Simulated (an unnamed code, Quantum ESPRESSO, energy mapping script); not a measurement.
# CrCuO2 in the delafossite structure: energy mapping under PBE+U (3.15 eV), QE, GBRV, part 2 of 3

Aim: the exchange couplings of CrCuO2 in the delafossite structure from the energies of a few collinear orders, and the ordering temperature that they give.

PBE with U = 3.15 eV on Cr d, ortho-atomic projectors; plane waves, U on orthogonalised atomic orbitals unless named otherwise, collinear spin, no spin–orbit coupling.

So far. Step 3 (Order 1: parallel, cell A of 8 atoms): The run ends ferromagnetic.

### Step 4. Order 2: compensated +−, cell A of 8 atoms

Level of this step: PBE with U = 3.15 eV on Cr d, ortho-atomic projectors, GBRV potentials (Quantum ESPRESSO).

This order reverses 4 of the 6 neighbours at 2.97 Å, 4 of the 6 neighbours at 5.14 Å and 4 of the 6 neighbours at 5.88 Å, counted for an average magnetic atom.

Contents of pw.in:

```
&control
  calculation = 'scf'
  prefix = 'pw'
  outdir = './tmp/'
  pseudo_dir = './pseudo/'
  verbosity = 'low'
/
&system
  ibrav = 0
  nat = 8
  ntyp = 4
  ecutwfc = 45
  ecutrho = 360
  nbnd = 64
  occupations = 'smearing'
  smearing = 'fd'
  degauss = 0.00367493
  nspin = 2
  starting_magnetization(1) = 0.2143
  starting_magnetization(2) = -0.2143
/
&electrons
  conv_thr = 2.0e-08
  electron_maxstep = 120
  mixing_beta = 0.3
  mixing_mode = 'plain'
/
ATOMIC_SPECIES
  Cr1 51.9961 Cr.upf
  Cr2 51.9961 Cr.upf
  Cu 63.5460 Cu.upf
  O 15.9990 O.upf
CELL_PARAMETERS angstrom
  -1.48403568 2.57042520 0.00000000
  -4.45210704 -2.57042520 0.00000000
  1.48403568 0.85680840 5.62551626
ATOMIC_POSITIONS crystal
  Cr1 0.50000000 0.00000000 0.50000000
  Cr2 0.00000000 0.50000000 0.50000000
  Cu 0.50000000 0.50000000 0.00000000
  Cu 0.00000000 0.00000000 0.00000000
  O 0.50000000 0.60767756 0.32303268
  O 0.00000000 0.10767756 0.32303268
  O 0.50000000 0.39232244 0.67696732
  O 0.00000000 0.89232244 0.67696732
K_POINTS automatic
  7 4 4 0 0 0
HUBBARD {ortho-atomic}
U Cr1-3d 3.15
U Cr2-3d 3.15
```

The run is started by

```console
$ OMP_NUM_THREADS=1 mpirun -n 8 pw.x -nk 8 -in pw.in > pw.out
```

What it wrote:

```text
[banner, memory and clock lines left out]
Program PWSCF v.7.5 starts
[...]
unit-cell volume          =     579.2530 (a.u.)^3
     number of atoms/cell      =            8
[...]
number of electrons       =        90.00
     number of Kohn-Sham states=           64
     kinetic-energy cutoff     =      45.0000  Ry
     charge density cutoff     =     360.0000  Ry
     scf convergence threshold =      2.0E-08
[...]
Exchange-correlation= SLA  PW   PBE  PBE
[...]
Hubbard projectors: ortho-atomic
     Hubbard parameters of DFT+U (Dudarev formulation) in eV:
[...]
atomic species   magnetization
[...]
4 Sym. Ops., with inversion, found
[...]
number of k points=    40  Fermi-Dirac smearing, width (Ry)=  0.0037
[...]
Number of occupied Hubbard levels =    6.8000
     Atomic wfc used for Hubbard projectors are orthogonalized
[...]
iteration #  1     ecut=    45.00 Ry     beta= 0.30
[...]
Number of occupied Hubbard levels =    7.8477
[...]
total energy              =   -1283.30379522 Ry
     estimated scf accuracy    <      12.95699012 Ry
     total magnetization       =    -0.00 Bohr mag/cell
     absolute magnetization    =     6.57 Bohr mag/cell
     iteration #  2     ecut=    45.00 Ry     beta= 0.30
[...]
total energy              =   -1287.14186250 Ry
     estimated scf accuracy    <       7.35879260 Ry
     total magnetization       =    -0.00 Bohr mag/cell
     absolute magnetization    =     5.62 Bohr mag/cell
     iteration #  3     ecut=    45.00 Ry     beta= 0.30
[...]
total energy              =   -1287.66921311 Ry
     estimated scf accuracy    <       0.77881225 Ry
     total magnetization       =     0.00 Bohr mag/cell
     absolute magnetization    =     6.40 Bohr mag/cell
[...]
total energy              =   -1287.76695748 Ry
[...]
iteration # 16     ecut=    45.00 Ry     beta= 0.30
[...]
total energy              =   -1287.76695750 Ry
     estimated scf accuracy    <       0.00000003 Ry
     total magnetization       =    -0.00 Bohr mag/cell
     absolute magnetization    =     6.30 Bohr mag/cell
     iteration # 17     ecut=    45.00 Ry     beta= 0.30
[...]
Magnetic moment per site  (integrated on atomic sphere of radius R)
     atom   1 (R=0.275)  charge= 10.9085  magn=  2.4627
     atom   2 (R=0.275)  charge= 10.9085  magn= -2.4627
[...]
eigenvectors (columns):
[...]
occupation matrix ns (before diag.):
[...]
0.001  0.003 -0.335  0.721  0.005
       0.002 -0.331  0.003  0.005  0.727
     Number of occupied Hubbard levels =    8.3200
 ------ SPIN UP ------------
          k = 0.0000 0.0000 0.0000 (  2935 PWs)   bands (ev):
   -99.9309 -99.9097 -61.5139 -58.3599 -57.5139 -57.4839 -57.2517 -57.2499
   -57.2378 -57.2260 -32.9038 -32.8103 -32.8067 -29.8507 -29.7550 -29.6198
    -8.3432  -7.1943  -6.8594  -6.7759   3.5994   4.1894   5.8551   5.9149
[...]
k = 0.0000 0.0000 0.1319 (  2937 PWs)   bands (ev):
[...]
k =-0.0000 0.0000-0.2638 (  2906 PWs)   bands (ev):
[...]
k =-0.1250-0.0722 0.0440 (  2929 PWs)   bands (ev):
[...]
[... cut ...]
[...]
k =-0.1429 0.2474 0.0000 (  2962 PWs)   bands (ev):
[...]
k =-0.1429 0.2474 0.1319 (  2966 PWs)   bands (ev):
[...]
k =-0.1429 0.2474-0.2638 (  2960 PWs)   bands (ev):
[...]
k =-0.2679 0.1753 0.0440 (  2960 PWs)   bands (ev):
[...]
k =-0.2679 0.1753-0.2198 (  2959 PWs)   bands (ev):
[...]
k =-0.2679 0.1753-0.0879 (  2958 PWs)   bands (ev):
[...]
k = 0.1071 0.3918-0.0879 (  2956 PWs)   bands (ev):
[...]
k = 0.1071 0.3918 0.0440 (  2956 PWs)   bands (ev):
[...]
k = 0.1071 0.3918-0.3517 (  2954 PWs)   bands (ev):
[...]
k =-0.2143 0.3712-0.2638 (  2980 PWs)   bands (ev):
[...]
k =-0.3393 0.2990 0.0440 (  2964 PWs)   bands (ev):
[...]
k =-0.3393 0.2990 0.1759 (  2969 PWs)   bands (ev):
[...]
k =-0.3393 0.2990-0.2198 (  2967 PWs)   bands (ev):
[...]
k =-0.3393 0.2990-0.0879 (  2962 PWs)   bands (ev):
[...]
k = 0.0357 0.5155-0.0879 (  2946 PWs)   bands (ev):
[...]
k = 0.0357 0.5155 0.0440 (  2958 PWs)   bands (ev):
[...]
k = 0.0357 0.5155-0.3517 (  2944 PWs)   bands (ev):
[...]
14.9369  15.6176  15.6489  15.8655  16.4452  16.6627  19.0983  19.1112
    21.4041  21.4233  24.2966  24.3563  24.3713  24.5878  24.8810  25.4848
     the Fermi energy is    12.6315 ev
!    total energy              =   -1287.76695752 Ry
     estimated scf accuracy    <          3.3E-09 Ry
     smearing contrib. (-TS)   =      -0.00000000 Ry
     internal energy E=F+TS    =   -1287.76695752 Ry
     The total energy is F=E-TS. E is the sum of the following terms:
     one-electron contribution =    -826.97247947 Ry
     hartree contribution      =     460.13748727 Ry
     xc contribution           =    -152.21018645 Ry
     ewald contribution        =    -768.94045594 Ry
     Hubbard energy            =       0.21867706 Ry
     total magnetization       =     0.00 Bohr mag/cell
     absolute magnetization    =     6.30 Bohr mag/cell
     convergence has been achieved in  17 iterations
```

Spin moment in the sphere by atom:

| atom | spin moment in the sphere (μB) |
| --- | --- |
| Cu1 | 0.01 |
| Cu2 | -0.01 |
| Cr3 | 2.46 |
| Cr4 | -2.46 |
| O5 | 0.01 |
| O6 | -0.01 |
| O7 | 0.01 |
| O8 | -0.01 |

The run ends antiferromagnetic, 3.35 meV a magnetic atom below the parallel order of its cell.

### Step 5. Run 3 (parallel; cell B, 12 atoms)

A new cell needs its own zero of energy.

Contents of pw.in:

```
&control
  calculation = 'scf'
  prefix = 'pw'
  outdir = './tmp/'
  pseudo_dir = './pseudo/'
  verbosity = 'low'
/
&system
  ibrav = 0
  nat = 12
  ntyp = 3
  ecutwfc = 45
  ecutrho = 360
  nbnd = 99
  occupations = 'smearing'
  smearing = 'fd'
  degauss = 0.00367493
  nspin = 2
  starting_magnetization(1) = 0.2143
/
&electrons
  conv_thr = 3.0e-08
  electron_maxstep = 120
  mixing_beta = 0.3
  mixing_mode = 'plain'
/
ATOMIC_SPECIES
  Cr 51.9961 Cr.upf
  Cu 63.5460 Cu.upf
  O 15.9990 O.upf
CELL_PARAMETERS angstrom
  -2.96807136 0.00000000 0.00000000
  0.00000000 -3.42723360 -5.62551626
  1.48403568 -4.28404199 5.62551626
ATOMIC_POSITIONS crystal
  Cr 0.66666667 0.83333333 0.33333333
  Cr 0.00000000 0.50000000 0.00000000
  Cr 0.33333333 0.16666667 0.66666667
  Cu 0.33333333 0.66666667 0.66666667
  Cu 0.66666667 0.33333333 0.33333333
  Cu 0.00000000 0.00000000 0.00000000
  O 0.40511837 0.48720407 0.81023675
  O 0.73845171 0.15387073 0.47690341
  O 0.07178504 0.82053740 0.14357008
  O 0.92821496 0.17946260 0.85642992
  O 0.26154829 0.84612927 0.52309659
  O 0.59488163 0.51279593 0.18976325
K_POINTS automatic
  7 4 7 0 0 0
HUBBARD {ortho-atomic}
U Cr-3d 3.15
```

What it wrote:

```text
[banner, memory and clock lines left out]
Program PWSCF v.7.5 starts
[...]
unit-cell volume          =     868.8795 (a.u.)^3
     number of atoms/cell      =           12
[...]
number of electrons       =       135.00
     number of Kohn-Sham states=           99
     kinetic-energy cutoff     =      45.0000  Ry
     charge density cutoff     =     360.0000  Ry
[...]
The total energy is F=E-TS. E is the sum of the following terms:
     one-electron contribution =   -1240.52240566 Ry
     hartree contribution      =     690.29146043 Ry
     xc contribution           =    -228.33332410 Ry
     ewald contribution        =   -1153.41068445 Ry
     Hubbard energy            =       0.32525075 Ry
     total magnetization       =     9.00 Bohr mag/cell
     absolute magnetization    =     9.51 Bohr mag/cell
     convergence has been achieved in  16 iterations
[key lines of the parts left out:]
!    total energy              =   -1931.64970302 Ry
the Fermi energy is    12.5396 ev
```

The run ends ferromagnetic. For each magnetic atom its energy differs from the parallel run of the first cell by -0.03 meV, an error that one common reference would have brought in.

### Step 6. Uncompensated ++− start in cell B (12 atoms)

This order reverses 2.67 of the 6 neighbours at 2.97 Å, 4 of the 6 neighbours at 5.14 Å and 4 of the 6 neighbours at 5.88 Å, counted for an average magnetic atom.

pw.in, as its differences from that of step 5:

```diff
@@ -10,6 +10,6 @@
   nat = 12
-  ntyp = 3
+  ntyp = 4
   ecutwfc = 45
   ecutrho = 360
-  nbnd = 99
+  nbnd = 95
   occupations = 'smearing'
@@ -19,2 +19,3 @@
   starting_magnetization(1) = 0.2143
+  starting_magnetization(2) = -0.2143
 /
@@ -27,3 +28,4 @@
 ATOMIC_SPECIES
-  Cr 51.9961 Cr.upf
+  Cr1 51.9961 Cr.upf
+  Cr2 51.9961 Cr.upf
   Cu 63.5460 Cu.upf
@@ -35,5 +37,5 @@
 ATOMIC_POSITIONS crystal
-  Cr 0.66666667 0.83333333 0.33333333
-  Cr 0.00000000 0.50000000 0.00000000
-  Cr 0.33333333 0.16666667 0.66666667
+  Cr1 0.66666667 0.83333333 0.33333333
+  Cr1 0.00000000 0.50000000 0.00000000
+  Cr2 0.33333333 0.16666667 0.66666667
   Cu 0.33333333 0.66666667 0.66666667
@@ -50,2 +52,3 @@
 HUBBARD {ortho-atomic}
-U Cr-3d 3.15
+U Cr1-3d 3.15
+U Cr2-3d 3.15
```

What it wrote:

```text
[banner, memory and clock lines left out]
Program PWSCF v.7.5 starts
[...]
unit-cell volume          =     868.8795 (a.u.)^3
     number of atoms/cell      =           12
[...]
number of electrons       =       135.00
     number of Kohn-Sham states=           95
     kinetic-energy cutoff     =      45.0000  Ry
     charge density cutoff     =     360.0000  Ry
[...]
The total energy is F=E-TS. E is the sum of the following terms:
     one-electron contribution =   -1240.48170655 Ry
     hartree contribution      =     690.23628378 Ry
     xc contribution           =    -228.32133158 Ry
     ewald contribution        =   -1153.41068445 Ry
     Hubbard energy            =       0.32716172 Ry
     total magnetization       =     3.00 Bohr mag/cell
     absolute magnetization    =     9.45 Bohr mag/cell
     convergence has been achieved in  16 iterations
[key lines of the parts left out:]
!    total energy              =   -1931.65027709 Ry
the Fermi energy is    12.5967 ev
```

The run ends ferrimagnetic, 2.60 meV a magnetic atom below the parallel order of its cell.

### Step 7. Run 5 (parallel; cell C, 8 atoms)

The parallel order again, as the reference for this cell.

Contents of pw.in:

```
&control
  calculation = 'scf'
  prefix = 'pw'
  outdir = './tmp/'
  pseudo_dir = './pseudo/'
  verbosity = 'low'
/
&system
  ibrav = 0
  nat = 8
  ntyp = 3
  ecutwfc = 45
  ecutrho = 360
  nbnd = 67
  occupations = 'smearing'
  smearing = 'fd'
  degauss = 0.00367493
  nspin = 2
  starting_magnetization(1) = 0.2143
/
&electrons
  conv_thr = 2.0e-08
  electron_maxstep = 120
  mixing_beta = 0.3
  mixing_mode = 'plain'
/
ATOMIC_SPECIES
  Cr 51.9961 Cr.upf
  Cu 63.5460 Cu.upf
  O 15.9990 O.upf
CELL_PARAMETERS angstrom
  1.48403568 -2.57042520 0.00000000
  2.96807136 0.00000000 0.00000000
  1.48403568 -0.85680840 11.25103253
ATOMIC_POSITIONS crystal
  Cr 0.75000000 0.75000000 0.75000000
  Cr 0.25000000 0.25000000 0.25000000
  Cu 0.00000000 0.00000000 0.00000000
  Cu 0.50000000 0.50000000 0.50000000
  O 0.94616122 0.94616122 0.16151634
  O 0.44616122 0.44616122 0.66151634
  O 0.55383878 0.55383878 0.33848366
  O 0.05383878 0.05383878 0.83848366
K_POINTS automatic
  8 8 8 0 0 0
HUBBARD {ortho-atomic}
U Cr-3d 3.15
```

What it wrote:

```text
[banner, memory and clock lines left out]
Program PWSCF v.7.5 starts
[...]
unit-cell volume          =     579.2530 (a.u.)^3
     number of atoms/cell      =            8
[...]
number of electrons       =        90.00
     number of Kohn-Sham states=           67
     kinetic-energy cutoff     =      45.0000  Ry
     charge density cutoff     =     360.0000  Ry
[...]
The total energy is F=E-TS. E is the sum of the following terms:
     one-electron contribution =    -827.01517971 Ry
     hartree contribution      =     460.19456785 Ry
     xc contribution           =    -152.22223082 Ry
     ewald contribution        =    -768.94045575 Ry
     Hubbard energy            =       0.21683920 Ry
     total magnetization       =     6.00 Bohr mag/cell
     absolute magnetization    =     6.34 Bohr mag/cell
     convergence has been achieved in  16 iterations
[key lines of the parts left out:]
!    total energy              =   -1287.76645924 Ry
the Fermi energy is    12.5629 ev
```

The run ends ferromagnetic. For each magnetic atom its energy differs from the parallel run of the first cell by 0.04 meV, an error that one common reference would have brought in.

### Step 8. Order 6: compensated +−, cell C of 8 atoms

This order reverses 0 of the 6 neighbours at 2.97 Å, 0 of the 6 neighbours at 5.14 Å and 6 of the 6 neighbours at 5.88 Å, counted for an average magnetic atom.

pw.in, as its differences from that of step 7:

```diff
@@ -10,6 +10,6 @@
   nat = 8
-  ntyp = 3
+  ntyp = 4
   ecutwfc = 45
   ecutrho = 360
-  nbnd = 67
+  nbnd = 64
   occupations = 'smearing'
@@ -19,2 +19,3 @@
   starting_magnetization(1) = 0.2143
+  starting_magnetization(2) = -0.2143
 /
@@ -27,3 +28,4 @@
 ATOMIC_SPECIES
-  Cr 51.9961 Cr.upf
+  Cr1 51.9961 Cr.upf
+  Cr2 51.9961 Cr.upf
   Cu 63.5460 Cu.upf
@@ -35,4 +37,4 @@
 ATOMIC_POSITIONS crystal
-  Cr 0.75000000 0.75000000 0.75000000
-  Cr 0.25000000 0.25000000 0.25000000
+  Cr1 0.75000000 0.75000000 0.75000000
+  Cr2 0.25000000 0.25000000 0.25000000
   Cu 0.00000000 0.00000000 0.00000000
@@ -46,2 +48,3 @@
 HUBBARD {ortho-atomic}
-U Cr-3d 3.15
+U Cr1-3d 3.15
+U Cr2-3d 3.15
```

What it wrote:

```text
[banner, memory and clock lines left out]
Program PWSCF v.7.5 starts
[...]
unit-cell volume          =     579.2530 (a.u.)^3
     number of atoms/cell      =            8
[...]
number of electrons       =        90.00
     number of Kohn-Sham states=           64
     kinetic-energy cutoff     =      45.0000  Ry
     charge density cutoff     =     360.0000  Ry
[...]
The total energy is F=E-TS. E is the sum of the following terms:
     one-electron contribution =    -827.01279509 Ry
     hartree contribution      =     460.19074735 Ry
     xc contribution           =    -152.22114747 Ry
     ewald contribution        =    -768.94045575 Ry
     Hubbard energy            =       0.21698407 Ry
     total magnetization       =     0.00 Bohr mag/cell
     absolute magnetization    =     6.29 Bohr mag/cell
     convergence has been achieved in  16 iterations
[key lines of the parts left out:]
!    total energy              =   -1287.76666689 Ry
the Fermi energy is    12.6005 ev
```

The run ends antiferromagnetic, 1.41 meV a magnetic atom below the parallel order of its cell.

[end of part 2 of 3]

[Logs and program files are shortened in this print: banners, set-up blocks, solver, clock and traceback lines can be left out without a mark of their own.]

[Logs are printed without paths, hosts, clocks, repeated set-up lines and the standing remarks that a program may print on its own settings, such as how far it seeks lower states.]

[Hosts, paths, dates, database ids (printed as entryN), source tags and the programs' standing remarks are cut or masked in the printed files.]

[Where a cell is said to come from a database of computed structures, the database is the Materials Project.]
